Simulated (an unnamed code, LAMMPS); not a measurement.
**A faulty run on amorphous 31Ga2O3-69TiO2 (mol %) (116 atoms)**

Program: the unnamed code. The cell: 20 Ga, 22 Ti and 74 O.

File input.yaml:

```yaml
crystal:
  lattice:
    - [11.05068, 0.0, 0.0]
    - [0.0, 11.05068, 0.0]
    - [0.0, 0.0, 11.05068]
  atoms:
    - { symbol: Ga, position: [0.62558, 0.40439, 0.73708] }
    - { symbol: Ga, position: [0.11193, 0.95536, 0.53572] }
    - { symbol: Ga, position: [0.31097, 0.44895, 0.35161] }
    - { symbol: Ga, position: [0.40888, 0.91562, 0.16247] }
    - { symbol: Ga, position: [0.3528, 0.53046, 0.64656] }
    - { symbol: Ga, position: [0.86935, 0.54395, 0.61764] }
    - { symbol: Ga, position: [0.70329, 0.49813, 0.03416] }
    - { symbol: Ga, position: [0.59222, 0.18083, 0.90775] }
    - { symbol: Ga, position: [0.91283, 0.77739, 0.43555] }
    - { symbol: Ga, position: [0.89212, 0.35022, 0.14074] }
    - { symbol: Ga, position: [0.15659, 0.80404, 0.00591] }
    - { symbol: Ga, position: [0.57326, 0.0639, 0.64242] }
    - { symbol: Ga, position: [0.57837, 0.60761, 0.51659] }
    - { symbol: Ga, position: [0.07965, 0.56014, 0.46253] }
    - { symbol: Ga, position: [0.96773, 0.58907, 0.93434] }
    - { symbol: Ga, position: [0.35217, 0.24623, 0.78187] }
    - { symbol: Ga, position: [0.63406, 0.90437, 0.93925] }
    - { symbol: Ga, position: [0.09644, 0.31347, 0.66788] }
    [... 92 atom lines left out ...]
    - { symbol: O, position: [0.77726, 0.88523, 0.06314] }
    - { symbol: O, position: [0.88692, 0.20511, 0.03697] }
    - { symbol: O, position: [0.14794, 0.23741, 0.50194] }
    - { symbol: O, position: [0.68181, 0.08517, 0.02059] }
    - { symbol: O, position: [0.05533, 0.75008, 0.8542] }
    - { symbol: O, position: [0.68531, 0.62729, 0.65187] }
kpoints:
  mp_grid: { grid: [1, 1, 1] }
hamiltonian:
  xc: pbe
  hubbard: { sites: [{ species: Ti, l: d, u_eff: 40.0 }] }
scf:
  occupations: { method: fermi_dirac, width: 0.025 }
  max_iter: 60
output:
  forces: true
```

Run with:

```
$ dft run input.yaml --threads 4 --pin off --max-ram 8192MiB --backend cpu --events-out ev --progress --plain --runs-dir out
```

Numbers of over 12 decimals in the logs are rounded to 6 here.

Output:

```text
Ga: projections on atomic orbitals take those of the free atom [Ar] 3d10 4s2 4p1, of charge +0.00 (hamiltonian.pseudopotentials.projection_atoms); the dataset's partial waves leave at most 1.1e-6 of an orbital's norm unspanned inside its sphere
Ti: projections on atomic orbitals take those of the free atom [Ne] 3s2 3p6 3d2 4s2, of charge +0.00 (hamiltonian.pseudopotentials.projection_atoms); the dataset's partial waves leave at most 4.1e-7 of an orbital's norm unspanned inside its sphere
O: projections on atomic orbitals take those of the free atom [He] 2s2 2p4, of charge +0.00 (hamiltonian.pseudopotentials.projection_atoms); the dataset's partial waves leave at most 1.9e-8 of an orbital's norm unspanned inside its sphere
Engine: dft, aarch64-unknown-linux-gnu
Pseudopotentials: kind: paw
Pseudopotential: Ga, paw, valence charge 13, recommended cutoff 420 eV (normal), Ga.paw
Pseudopotential: Ti, paw, valence charge 12, recommended cutoff 420 eV (normal), Ti.paw
Pseudopotential: O, paw, valence charge 6, recommended cutoff 420 eV (normal), O.paw
[... 5 lines on functional and potentials left out ...]
Crystal: 116 atoms, lattice volume = 1349.482 Å³
Basis set: ecut = 420 eV, 26193 PW (Γ), exchange–correlation on 150×150×150 points (8 copies of the dense FFT grid, shifted against one another)
Bands: 600, of which v1, the nominal top of the filled ones, is band 484 counted from 1 (483 counted from 0)
Symmetry: 1 space group operations
Space group: P1 (ITA 1), of the structure as read, at distance tolerance 1.1e-4 Å
k-points: 1
[... 7 lines on functional and potentials left out ...]
Initial density: superposition of atomic densities (chi_scale 0.1, normalization cell, long waves of neutral atoms under a Hubbard term (reshape's long-wave potential 0.14 eV rms, cloud 2.26 Å wide))
Initial wavefunctions: pseudopotential atomic-orbital guess
Functional: x = pbe(κ = 0.804, μ = 0.219515), c = pbe(β = 0.066725)
SCF iter   1: F=—  HF=-172289.766016 eV  |F-HF|=—  |Δ(HF+E_count)|=         —  Δρ=1.66e-1  dr2=3.76e2  ethr=3.10e-3  ⟨swp⟩=6.0  Hψ=2315  notcnv=0  defer=104
preconditioner: auto → Resta (q_TF=auto, 2.581 Å⁻¹)  ε∞=3.5  [insulator: Δε(μ)=3.563 eV  Ē_g=18.008 eV  σ=0.025 eV  W_gap=1.00  n_scr=388 (ndim 8)  ℏωp=28.4 eV  f_vac=0.021  D(μ)=0.00/eV (n_scr^D=0)  ε∞_Penn≈3.5]
SCF iter   2: F=—  HF=-172241.746849 eV  |F-HF|=—  |Δ(HF+E_count)|=    4.80e1  Δρ=6.49e-2  dr2=6.10e1  ethr=3.10e-3  ⟨swp⟩=4.0  Hψ=1536  notcnv=0  defer=112
SCF iter   3: F=—  HF=-172243.350675 eV  |F-HF|=—  |Δ(HF+E_count)|=    1.60e0  Δρ=2.54e-2  dr2=1.04e1  ethr=3.10e-3  ⟨swp⟩=3.0  Hψ=1366  notcnv=0  defer=112
SCF iter   4: F=—  HF=-172242.264650 eV  |F-HF|=—  |Δ(HF+E_count)|=    1.09e0  Δρ=1.06e-2  dr2=1.08e0  ethr=1.08e-3  ⟨swp⟩=3.0  Hψ=1202  notcnv=0  defer=112
SCF iter   5: F=—  HF=-172242.192879 eV  |F-HF|=—  |Δ(HF+E_count)|=   7.18e-2  Δρ=5.13e-3  dr2=2.55e-1  ethr=1.11e-4  ⟨swp⟩=3.0  Hψ=1409  notcnv=0  defer=112
SCF iter   6: F=—  HF=-172242.209080 eV  |F-HF|=—  |Δ(HF+E_count)|=   1.62e-2  Δρ=1.60e-3  dr2=2.44e-2  ethr=2.63e-5  ⟨swp⟩=3.0  Hψ=1101  notcnv=0  defer=112
SCF iter   7: F=—  HF=-172242.225531 eV  |F-HF|=—  |Δ(HF+E_count)|=   1.65e-2  Δρ=8.79e-4  dr2=8.48e-3  ethr=2.52e-6  ⟨swp⟩=3.0  Hψ=1305  notcnv=0  defer=112
SCF iter   8: F=—  HF=-172242.229765 eV  |F-HF|=—  |Δ(HF+E_count)|=   4.23e-3  Δρ=2.80e-4  dr2=9.99e-4  ethr=8.76e-7  ⟨swp⟩=4.0  Hψ=1316  notcnv=0  defer=112
SCF iter   9: F=—  HF=-172242.230338 eV  |F-HF|=—  |Δ(HF+E_count)|=   5.73e-4  Δρ=2.82e-4  dr2=8.69e-4  ethr=1.03e-7  ⟨swp⟩=4.0  Hψ=1421  notcnv=0  defer=112
SCF iter  10: F=—  HF=-172242.230196 eV  |F-HF|=—  |Δ(HF+E_count)|=   1.42e-4  Δρ=6.43e-5  dr2=4.91e-5  ethr=8.97e-8  ⟨swp⟩=3.0  Hψ=1096  notcnv=0  defer=112
SCF iter  11: F=—  HF=-172242.227441 eV  |F-HF|=—  |Δ(HF+E_count)|=   2.75e-3  Δρ=4.12e-5  dr2=1.73e-5  ethr=5.07e-9  ⟨swp⟩=3.0  Hψ=1399  notcnv=0  defer=112
SCF iter  12: F=—  HF=-172242.227444 eV  |F-HF|=—  |Δ(HF+E_count)|=   3.05e-6  Δρ=2.59e-5  dr2=7.23e-6  ethr=1.79e-9  ⟨swp⟩=3.0  Hψ=1264  notcnv=0  defer=112
SCF iter  13: F=—  HF=-172242.227444 eV  |F-HF|=—  |Δ(HF+E_count)|=   1.64e-7  Δρ=9.79e-6  dr2=1.08e-6  ethr=7.47e-10  ⟨swp⟩=3.0  Hψ=1348  notcnv=0  defer=112
SCF iter  14: F=—  HF=-172242.227444 eV  |F-HF|=—  |Δ(HF+E_count)|=   8.97e-8  Δρ=3.09e-6  dr2=1.09e-7  ethr=1.11e-10  ⟨swp⟩=4.0  Hψ=1307  notcnv=0  defer=112
SCF iter  15: F=-172242.227444 eV  HF=-172242.227444 eV  |F-HF|=3.45e-8  |Δ(HF+E_count)|=   7.88e-8  Δρ=2.19e-6  dr2=5.40e-8  ethr=1.03e-11  ⟨swp⟩=6.0  Hψ=2567  notcnv=0
SCF 1 converged in 15 iterations: F = -172242.227444 eV  dr2 = 5.40e-8
[...]
SCF converged after 15 iterations
Free energy (F): -172242.227444 eV
Harris-Foulkes:  -172242.227444 eV  (|F-HF|=3.45e-8)
Internal energy: -172242.227444 eV  (E = F + TS)
E sigma→0 (E₀):  -172242.227444 eV
Fermi energy:    10.286986 eV
--- Per-component energies (eV) ---
  E_band       = -6354.509555
  E_kinetic    = 21415.301422
  E_local      = -91670.002051  (includes V_loc(G=0)·N_el)
  E_nonlocal   = 12037.220493
  E_hartree    = 38595.579458
  E_xc         = -9031.510308
  E_vxc        = -10874.067672  (∫ρ·V_xc dr)
  E_hubbard    = 187.269699  (on-site DFT+U / exact-exchange correction)
  E_vhub       = 171.683314  (the Hubbard potential's part of the band-sum identity)
  E_paw        = -74516.609586  (= ΣΔE_a)
  E_vpaw       = -14626.008849  (= ΣTr[D̂ρ^β])
  E_aug_tail   = 0.188838  (compensation charges beyond the density's cutoff)
  E_ewald      = -69259.665410
  E_smearing   = -0.000000  (= −TS)
  E_closure    = -0.000000  (closes the sum)
  Σ components = -172242.227444   (vs F -172242.227444, Δ=0.00e0)
--- Forces (eV/Å), atoms counted from 1 ---
  atom   1  Ga     0.38054504    -0.15232784     0.58194903
  atom   2  Ga     0.09016131     0.10982441     0.16927666
  atom   3  Ga     0.44528223     0.18949280     0.12034319
  atom   4  Ga     1.09383087    -1.27762103     0.46578276
  atom   5  Ga    -0.00842313     0.67797166    -0.22661971
  atom   6  Ga     0.10505055    -0.19423170     0.13346224
  atom   7  Ga     0.16491750    -0.75983301     0.44472821
  atom   8  Ga     0.61263104     0.18677704    -0.73761586
  atom   9  Ga     0.30060589     0.10615353    -0.18226821
  atom  10  Ga     0.14323358     0.76160463    -0.18421941
  atom  11  Ga     0.32197812    -0.44959196    -0.77638972
  atom  12  Ga    -0.13916217     0.35640838    -0.11714949
  atom  13  Ga     0.30497075     0.35043662     0.59850693
  atom  14  Ga     0.63006620     0.06775888     0.40581528
[...]
atom 115  O     -3.31844341     1.29928315     8.65164821
  atom 116  O     -0.56834729    -1.40225360    -5.10279405
  max |Σ_I F_I| component: 1.27e-4 eV/Å
Occupation matrices written to <dir>
```

It took 56 s on 4 threads of Arm Neoverse V1, shared host; peak memory 2.4 GiB; 3.5 min of CPU time.

Reading the cycles: dr2 is the Hartree energy of the density residual (eV), the measure of convergence; HF is the Harris–Foulkes estimate of the energy, which meets the free energy F at convergence.

Against a sound run (Kohn-Sham DFT, PBE, PAW (set soft_2), plane waves):

- r.m.s. difference of force components: 2160 meV/Å
- longest difference of force vectors: 7707 meV/Å
- force difference over r.m.s. force: 289.4 %

What is at fault here, and what would mend it?

An enormous U: hamiltonian.hubbard.sites = [{"species": "Ti", "l": "d", "u_eff": 40.0}].

The fix is to take out hamiltonian.hubbard.sites.

The run converged all the same, so the exit status doesn't show the fault.

[Logs are printed without paths, hosts, clocks, repeated set-up lines and the standing remarks that a program may print on its own settings, such as how far it seeks lower states.]

[Hosts, paths, dates, database ids (printed as entryN), source tags and the programs' standing remarks are cut or masked in the printed files.]
